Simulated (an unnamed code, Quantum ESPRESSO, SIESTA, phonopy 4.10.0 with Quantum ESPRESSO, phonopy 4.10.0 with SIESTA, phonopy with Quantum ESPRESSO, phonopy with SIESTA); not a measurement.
## CaSiS3 (Pm-3m): modes at Γ in several programs

Wanted: relaxed cell and Γ modes of CaSiS3 (Pm-3m), from more than one program.

Method: DFT PBEsol, plane waves, GBRV ultrasoft pseudopotentials (first level), in Quantum ESPRESSO 7.5.

Report form: the programs' logs are mostly left out.

The structure was built from a prototype and need not be the compound's stable phase.

**1. The structure**

Symmetry: Pm-3m, No. 221, cubic system. The conventional cell has a = 4.346 Å, b = 4.346 Å, c = 4.346 Å, α = 90.00°, β = 90.00°, γ = 90.00°. Nearest to Ca lie 12 S at 3.07 Å and 8 Si at 3.76 Å. Si has 6 S at 2.17 Å and 8 Ca at 3.76 Å nearest. S has 2 Si at 2.17 Å and 4 Ca at 3.07 Å nearest. Farther neighbours and most contacts between anions are not listed.

**2. A probe with smearing**

A cheap run with smearing and empty bands tells whether the crystal has a gap, which sets the smearing width and the k meshes later on.

This step: DFT PBEsol, scalar-relativistic, plane waves, PAW; PAW set soft_1 (unnamed code).

Contents of input.yaml:

```yaml
crystal:
  lattice:
    - [4.3456, 0.0, 0.0]
    - [0.0, 4.3456, 0.0]
    - [0.0, 0.0, 4.3456]
  atoms:
    - { symbol: Ca, position: [0.0, 0.0, 0.0] }
    - { symbol: Si, position: [0.5, 0.5, 0.5] }
    - { symbol: S, position: [0.5, 0.5, 0.0] }
    - { symbol: S, position: [0.5, 0.0, 0.5] }
    - { symbol: S, position: [0.0, 0.5, 0.5] }
kpoints:
  mp_grid: { grid: [4, 4, 4] }
hamiltonian:
  xc: pbesol
  pseudopotentials: { kind: paw, paw: { folder: soft_1 }, xc_functional: pbe }
scf:
  occupations: { method: gaussian, width: 0.1 }
output:
  forces: true
  stress: true
  eigenvalues: true
```

Launch:

```console
dft run input.yaml --threads 4 --pin off --max-ram 9216MiB --backend cpu --events-out ev --progress --plain --runs-dir out
```

It took 0.6 s on 4 threads of Arm Neoverse V1, shared host; peak memory 0.31 GiB; 1.8 s of CPU time.

Worked out from the results:

| Quantity | Value |
| --- | --- |
| pressure | 15.75 GPa |
| volume per atom | 16.41 Å³ |
| gap on the k-mesh | 0 eV |

No gap opens on this mesh, so smearing is kept; the start stands at 16 GPa.

**3. Relaxing the cell, Quantum ESPRESSO PBEsol**

A level has its own equilibrium cell, which is sought here; levels that aren't relaxed below take the first one's cell. Plane waves with GBRV ultrasoft potentials: the basis doesn't move with the atoms and converges with the cutoff.

This step: DFT PBEsol, plane waves, GBRV ultrasoft pseudopotentials (Quantum ESPRESSO 7.5).

Contents of relax.py:

```python
import os
import numpy as np
from ase.io import read, write
from ase.calculators.espresso import Espresso, EspressoProfile
from ase.constraints import FixSymmetry
from ase.optimize import BFGS
from ase.filters import FrechetCellFilter

def calculator(label):
    return Espresso(profile=EspressoProfile(command='mpirun -n 4 pw.x -nk 4', pseudo_dir=os.path.abspath('pseudo')), directory=label,
                    pseudopotentials={'Ca': 'Ca.upf', 'Si': 'Si.upf', 'S': 'S.upf'}, kpts=(8, 8, 8),
                    input_data=dict(ecutwfc=54.0, ecutrho=324.0, occupations='smearing', smearing='fd', degauss=0.00735, conv_thr=1e-10,
                                    mixing_beta=0.7, electron_maxstep=200, tprnfor=True, tstress=True, disk_io='none'))

atoms = read('POSCAR')
atoms.set_constraint(FixSymmetry(atoms, symprec=1e-3))
atoms.calc = calculator('relax')
opt = BFGS(FrechetCellFilter(atoms), trajectory='relax.traj')
if not opt.run(fmax=0.002, steps=80):
    raise RuntimeError('relaxation not converged')
print('cell', atoms.cell.cellpar().round(4), 'volume per atom', round(atoms.get_volume() / len(atoms), 4))
```

Contents of POSCAR:

```
Ca Si S 
 1.0000000000000000
     4.3456000000000001    0.0000000000000000    0.0000000000000000
     0.0000000000000000    4.3456000000000001    0.0000000000000000
     0.0000000000000000    0.0000000000000000    4.3456000000000001
 Ca  Si  S  
   1   1   3
Direct
  0.0000000000000000  0.0000000000000000  0.0000000000000000
  0.5000000000000000  0.5000000000000000  0.5000000000000000
  0.5000000000000000  0.5000000000000000  0.0000000000000000
  0.5000000000000000  0.0000000000000000  0.5000000000000000
  0.0000000000000000  0.5000000000000000  0.5000000000000000
```

Launch:

```console
python relax.py
```

Relaxation path:

```
step  energy less that of the first step (eV)  volume (Å³)
   1                                   0.0000        82.06
   2                                  -0.1043        83.20
   3                                  -0.5410        93.07
   4                                  -0.5492        94.59
   5                                  -0.5494        94.83
```

```
conventional cell, symmetrised  before  after   change
                         a (Å)   4.346  4.560   +4.9 %
                         b (Å)   4.346  4.560   +4.9 %
                         c (Å)   4.346  4.560   +4.9 %
              volume (Å³/atom)   16.41  18.97  +15.6 %
```

Final coordinates:

```cif
data_structure
_symmetry_space_group_name_H-M 'P 1'
_symmetry_Int_Tables_number 1
_cell_length_a 4.5602
_cell_length_b 4.5602
_cell_length_c 4.5602
_cell_angle_alpha 90.000
_cell_angle_beta 90.000
_cell_angle_gamma 90.000
_cell_volume 94.83
loop_
_atom_site_label
_atom_site_type_symbol
_atom_site_fract_x
_atom_site_fract_y
_atom_site_fract_z
_atom_site_occupancy
Ca1 Ca 0.00000 0.00000 0.00000 1
Si2 Si 0.50000 0.50000 0.50000 1
S3 S 0.50000 0.50000 0.00000 1
S4 S 0.50000 0.00000 0.50000 1
S5 S 0.00000 0.50000 0.50000 1
```

Numbers from this step:

- volume per atom: 18.97 Å³

The cutoff is raised for this step, since the stress converges more slowly than the forces and a low one would shrink the cell.

**4. Forces on displaced atoms, Quantum ESPRESSO PBEsol (own cell)**

At the zone centre all cells move alike, so single atoms of the unit cell are moved, by 0.03 Å along the few directions that symmetry leaves unlike.

Contents of forces.py:

```python
import os
import numpy as np
from ase.io import read, write
from ase.calculators.espresso import Espresso, EspressoProfile
from glob import glob

def calculator(label):
    return Espresso(profile=EspressoProfile(command='mpirun -n 4 pw.x -nk 4', pseudo_dir=os.path.abspath('pseudo')), directory=label,
                    pseudopotentials={'Ca': 'Ca.upf', 'Si': 'Si.upf', 'S': 'S.upf'}, kpts=(8, 8, 8),
                    input_data=dict(ecutwfc=40.0, ecutrho=240.0, occupations='smearing', smearing='fd', degauss=0.00735, conv_thr=1e-10,
                                    mixing_beta=0.7, electron_maxstep=200, tprnfor=True, tstress=False, disk_io='none'))

forces = []
for name in sorted(glob('POSCAR-*')):
    atoms = read(name, format='vasp')
    atoms.calc = calculator(name.replace('POSCAR', 'disp'))
    forces.append(atoms.get_forces())
    print(name, 'energy', round(atoms.get_potential_energy(), 6), 'eV  largest force', round(float(abs(forces[-1]).max()), 5), 'eV/A', flush=True)
np.save('forces.npy', np.array(forces))
```

Contents of POSCAR:

```
Ca Si S 
 1.0000000000000000
     4.5601877000000020    0.0000000000000000    0.0000000000000000
     0.0000000000000000    4.5601877000000020    0.0000000000000000
     0.0000000000000000    0.0000000000000000    4.5601877000000020
 Ca  Si  S  
   1   1   3
Direct
  0.0000000000000000  0.0000000000000000  0.0000000000000000
  0.5000000000000000  0.5000000000000000  0.5000000000000000
  0.5000000000000000  0.5000000000000000  0.0000000000000000
  0.5000000000000000  0.0000000000000000  0.5000000000000000
  0.0000000000000000  0.5000000000000000  0.5000000000000000
```

Contents of displace.py:

```python
import phonopy
from phonopy.interface.calculator import read_crystal_structure, write_supercells_with_displacements

cell, info = read_crystal_structure('POSCAR', interface_mode='vasp')
ph = phonopy.Phonopy(cell, supercell_matrix=[1, 1, 1], primitive_matrix='P')
ph.generate_displacements(distance=0.03)
write_supercells_with_displacements('vasp', ph.supercell, ph.supercells_with_displacements)
ph.save('phonopy_disp.yaml')
print(len(ph.supercells_with_displacements), 'displaced supercells of', len(ph.supercell), 'atoms')
```

Launch:

```console
python displace.py
python forces.py
```

The largest force components lie between 0.013 and 0.22 eV/Å. The forces are taken at 40 Ry, well under the cutoff of the relaxation, so they carry a larger basis error.

**5. From forces to phonons, Quantum ESPRESSO PBEsol (own cell)**

Forces over shifts give the constants, symmetry fills in the rest, and the drift of the forces is removed so that the acoustic modes vanish at Γ.

Contents of phonons.py:

```python
import numpy as np
import phonopy

ph = phonopy.load('phonopy_disp.yaml', produce_fc=False, is_nac=False)
f = np.load('forces.npy')
ph.forces = f - f.mean(axis=1, keepdims=True)
ph.produce_force_constants()
ph.symmetrize_force_constants()
ph.run_qpoints([[0, 0, 0]])
print('THz', np.round(ph.qpoints.frequencies[0], 3))
ph.set_irreps([0, 0, 0], degeneracy_tolerance=0.05)
ph.show_irreps()
```

Launch:

```console
python phonons.py
```

Numbers from this step:

- highest optical zone-centre mode (no LO-TO term): 346.7 cm⁻¹
- lowest optical zone-centre mode: -127.5 cm⁻¹

No LO-TO term; unit eigenvectors of the mass-weighted matrix. The modes at Γ (shares of kinetic energy by element, %) (negative means imaginary):

```
mode  frequency (cm⁻¹)  symmetry  Ca %  Si %  S %
   1            -127.5       T1u    13    37   51
   2            -127.5       T1u    13    37   51
   3            -127.5       T1u    13    37   51
   4             -71.4       T2u     0     0  100
   5             -71.4       T2u     0     0  100
   6             -71.4       T2u     0     0  100
   7               0.0       T1u    24    17   59
   8               0.0       T1u    24    17   59
   9               0.0       T1u    24    17   59
  10              39.0       T1u    63    29    8
  11              39.0       T1u    63    29    8
  12              39.0       T1u    63    29    8
  13             346.7       T1u     0    18   82
  14             346.7       T1u     0    18   82
  15             346.7       T1u     0    18   82
```

Displacements in mode 3 (-127.5 cm⁻¹), the largest set to 1:
```
Ca1  0.00 -0.06  0.49
Si2  0.00 -0.11  1.00
S3   0.00  0.09  0.07
S4   0.00 -0.01 -0.78
S5   0.00  0.09 -0.78
```

Displacements in mode 5 (-71.4 cm⁻¹), the largest set to 1:
```
Ca1  0.00  0.00  0.00
Si2  0.00  0.00  0.00
S3   0.01  0.08  0.00
S4  -0.01  0.00  1.00
S5   0.00 -0.08 -1.00
```

The lowest optical mode at Γ is imaginary, 128i cm⁻¹.

**6. Forces on displaced atoms, SIESTA PBEsol DZP**

Strictly confined atomic orbitals (DZP) keep the basis small; forces then carry an error of the basis and a ripple from the real-space grid.

This step: DFT PBEsol, numerical atomic orbitals (DZP), PseudoDojo norm-conserving pseudopotentials converted to PSML (SIESTA 5.4.2).

Contents of forces.py:

```python
import os
import numpy as np
from ase.io import read, write
from ase.units import Rydberg
from ase.calculators.siesta import Siesta
from ase.calculators.siesta.parameters import Species
from glob import glob

def calculator(label):
    return Siesta(label='siesta', directory=label, command='mpirun -n 4 siesta < PREFIX.fdf > PREFIX.out', xc='PBEsol', basis_set='DZP',
                  energy_shift=0.002 * Rydberg, mesh_cutoff=800 * Rydberg, spin='non-polarized', pseudo_path=os.path.abspath('pseudo'), symlink_pseudos=True,
                  species=[Species(symbol=e, basis_set='DZP', pseudopotential=e + '.psml') for e in ['Ca', 'Si', 'S']],
                  fdf_arguments={'kgrid.MonkhorstPack': ['8 0 0 0.0', '0 8 0 0.0', '0 0 8 0.0'], 'SCF.DM.Tolerance': 1e-6, 'MaxSCFIterations': 200, 'SCF.MustConverge': True,
                                 'ElectronicTemperature': '0.1 eV', 'SCF.Mixer.Weight': 0.2, 'SCF.Mixer.History': 8, 'Diag.ParallelOverK': True,
                                 'Grid.CellSampling': ['0.5 0.5 0.0', '0.5 0.0 0.5', '0.0 0.5 0.5']})

forces = []
for name in sorted(glob('POSCAR-*')):
    atoms = read(name, format='vasp')
    atoms.calc = calculator(name.replace('POSCAR', 'disp'))
    forces.append(atoms.get_forces())
    print(name, 'energy', round(atoms.get_potential_energy(), 6), 'eV  largest force', round(float(abs(forces[-1]).max()), 5), 'eV/A', flush=True)
np.save('forces.npy', np.array(forces))
```

POSCAR is that of step 4.

displace.py is that of step 4.

Launch:

```console
python displace.py
python forces.py
```

Worked out from the results:

* net force left over, by displaced cell: 0, 2.00e-5, 1.20e-4 eV/Å

The largest force components lie between 0.071 and 0.26 eV/Å.

**7. From forces to phonons, SIESTA PBEsol DZP**

phonons.py is that of step 5.

Launch:

```console
python phonons.py
```

Worked out from the results:

* highest optical zone-centre mode (no LO-TO term): 382.1 cm⁻¹
* lowest optical zone-centre mode: -88.75 cm⁻¹

No LO-TO term; unit eigenvectors of the mass-weighted matrix. The modes at Γ (shares of kinetic energy by element, %) (negative means imaginary):

```
mode  frequency (cm⁻¹)  symmetry  Ca %  Si %  S %
   1             -88.8       T1u     1    59   40
   2             -88.8       T1u     1    59   40
   3             -88.8       T1u     1    59   40
   4               0.0       T1u    24    17   59
   5               0.0       T1u    24    17   59
   6               0.0       T1u    24    17   59
   7              74.3       T2u     0     0  100
   8              74.3       T2u     0     0  100
   9              74.3       T2u     0     0  100
  10             146.3       T1u    75     2   23
  11             146.3       T1u    75     2   23
  12             146.3       T1u    75     2   23
  13             382.1       T1u     0    21   79
  14             382.1       T1u     0    21   79
  15             382.1       T1u     0    21   79
```

Displacements in mode 2 (-88.8 cm⁻¹), the largest set to 1:
```
Ca1  0.00 -0.02 -0.08
Si2  0.00  0.27  1.00
S3   0.00 -0.14  0.25
S4   0.00  0.07 -0.51
S5   0.00 -0.14 -0.51
```

Displacements in mode 15 (382.1 cm⁻¹), the largest set to 1:
```
Ca1  0.00  0.00  0.03
Si2  0.00 -0.08 -0.59
S3   0.00 -0.03  1.00
S4   0.00  0.13 -0.26
S5   0.00 -0.03 -0.26
```

The highest optical mode goes from 347 cm⁻¹ in the first level to 382 cm⁻¹ in the same cell.

**8. Side by side: Quantum ESPRESSO PBEsol GBRV ultrasoft 40 (own cell) and SIESTA PBEsol DZP**

Both runs label their modes, so like is set beside like.

Numbers from this step:

* root-mean-square difference: 94.16 cm⁻¹
* largest difference: 145.7 cm⁻¹

Optical modes, paired by symmetry label. Frequencies side by side, by row:

```
q (reciprocal lattice)  mode  Quantum ESPRESSO PBEsol GBRV ultrasoft 40 (own cell) (cm⁻¹)  SIESTA PBEsol DZP (cm⁻¹)
                 0 0 0     1                                                       -127.5                    -88.75
                 0 0 0     2                                                       -127.5                    -88.75
                 0 0 0     3                                                       -127.5                    -88.75
                 0 0 0     4                                                        -71.4                     74.26
                 0 0 0     5                                                        -71.4                     74.26
                 0 0 0     6                                                        -71.4                     74.26
                 0 0 0    10                                                        39.05                     146.3
                 0 0 0    11                                                        39.05                     146.3
                 0 0 0    12                                                        39.05                     146.3
                 0 0 0    13                                                        346.7                     382.1
                 0 0 0    14                                                        346.7                     382.1
                 0 0 0    15                                                        346.7                     382.1
```

The largest difference on the solved modes is 145.7 cm⁻¹, 42 % of the first level's highest frequency, on a mode that goes from 71i to 74 cm⁻¹.

**9. The ladder**

Results are set side by side.

Optical modes at the zone centre, no LO-TO term. Levels:

```
                                               level  volume (Å³/atom)  highest (cm⁻¹)  median (cm⁻¹)  lowest optical (cm⁻¹)  imaginary modes
Quantum ESPRESSO PBEsol GBRV ultrasoft 40 (own cell)             18.97           346.7          -16.2                 -127.5                6
                                   SIESTA PBEsol DZP             18.97           382.1          110.3                  -88.8                3
```

The highest mode spans 346.7 to 382.1 cm⁻¹ over the rows.

**10. Results**

| Quantity | Value |
| --- | --- |
| space group after relaxation | Pm-3m |
| highest and lowest optical mode, Quantum ESPRESSO PBEsol GBRV ultrasoft 40 (own cell) | 347 and -128 cm⁻¹ |
| highest and lowest optical mode, SIESTA PBEsol DZP | 382 and -89 cm⁻¹ |
| highest optical zone-centre mode (no LO-TO term) (first level) | 346.7 cm⁻¹ |

What this shows: With Quantum ESPRESSO PBEsol the optical modes of CaSiS3 at the zone centre run from 128i to 347 cm⁻¹, so the structure is a saddle point at this level. In the first level's cell, SIESTA PBEsol DZP misses Quantum ESPRESSO PBEsol GBRV ultrasoft 40 by 27 % of its highest frequency (root mean square). Imaginary modes count as negative numbers here; near zero a small change of the force constants moves a frequency far, so these shares overstate differences in soft modes and another measure could rank the levels otherwise. Every level has imaginary modes at the zone centre, so this structure is a saddle point. These are harmonic frequencies at zero temperature: anharmonic shifts and linewidths and thermal expansion are left out. The functional closes or nearly closes the gap here, so the crystal was run with smearing as for a metal, whatever it is in nature. The unnamed code's run uses PAW files made for PBE under another functional. The structure is a hypothetical one, built on a prototype. The electrons are smeared by 0.1 eV in the forces, which acts like an electron temperature; in a metal or semimetal, modes can move by several per cent with it and with the k mesh.

[Host names and launcher messages were left out of these logs when they were recorded.]

[Logs are printed without paths, hosts, clocks, repeated set-up lines and the standing remarks that a program may print on its own settings, such as how far it seeks lower states.]

[Hosts, paths, dates, database ids (printed as entryN), source tags and the programs' standing remarks are cut or masked in the printed files.]
